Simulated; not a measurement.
# 1T-IrSeTe bilayer, like faces together: dipole of the cell against applied field, fitted and tested on a withheld row

System: 1T-IrSeTe bilayer, like faces together, 2 Te, 2 Ir and 2 Se in the cell. Cell as run: a = 3.726, b = 3.726, c = 26.321 Å, angles 90.0, 90.0, 120.0°, 6 atoms. From the study “1T-IrSeTe bilayer (like faces together) in a perpendicular field”.

Method: plane-wave DFT, PBE-D3(BJ), built-in PAW; response to a field along the normal, atoms held. The program's warnings: xc potential rough in thin density. There is no gap over 0.03 eV, with or without the field. The first relaxation ran with spin and lost its moment, and the later runs have none; other magnetic states were not tried. Spin-orbit coupling is left out, which matters for the bands of elements this heavy.

The table, with one value held back:

| applied field (V/Å) | dipole of the cell (e·Å) |
| --- | --- |
| -0.3 | -0.2226 |
| -0.1 | ? |
| 0 | -0.0012 |
| 0.1 | 0.0726 |
| 0.5 | 0.3680 |

Choose a law, fit it, and give the withheld dipole of the cell (applied field = -0.1 V/Å).

**Law.** In a weak field the induced dipole is proportional to the field, so the points should lie on a straight line whose intercept is the permanent dipole. In symbols, p = c0 + c1 F, with dipole of the cell in e·Å.

**Fit.** Least squares on 4 rows: the means are 0.075 for F and 0.0542 for the value; the sums about the means are Sxx = 0.3275 and Sxy = 0.24178. So c1 = Sxy/Sxx = 0.73826 and c0 = 0.0542 − c1 × 0.075 = -0.0011695.

| applied field (V/Å) | computed | fit | computed − fit |
| --- | --- | --- | --- |
| -0.3 | -0.2226 | -0.22265 | 0.00005 |
| 0 | -0.0012 | -0.00117 | -0.00003 |
| 0.1 | 0.0726 | 0.07266 | -0.00006 |
| 0.5 | 0.3680 | 0.36796 | 0.00004 |

The slope, 0.738 e Å²/V, is the response of the cell; times 14.40 eV Å it is a polarisability volume α of 10.6 Å³. Over the cell's area of 12.03 Å², 4πα/A = 11.1 Å, which in a slab model is d (1 − 1/ε).

**Prediction.** At applied field = -0.1 V/Å the law predicts -0.07500 e·Å. The computed value is -0.0750 e·Å, within one unit of its last digit of the prediction. The row lies between fitted rows, so this is an interpolation. The miss is of the size of the rounding of the printed values.

Wall times in the study that this comes from, which may hold more runs than are used here (PBE-D3(BJ), TeIrSe, 6 atoms, k-mesh 18×18×1, cutoff 420 eV), all on 4 threads of Arm Neoverse V2, shared host:

| run | runs | wall time |
| --- | --- | --- |
| SCF, bands and DOS | 2 | 40 to 42 s each |
| SCF and bands | 3 | 30 to 31 s each |

[Hosts, paths, dates, database ids (printed as entryN), source tags and the programs' standing remarks are cut or masked in the printed files.]

[Maps of the electrostatic potential energy from the program leave out the sawtooth potential of an applied field or a dipole correction, so their vacuum need not be flat; planar profiles and work functions include it.]
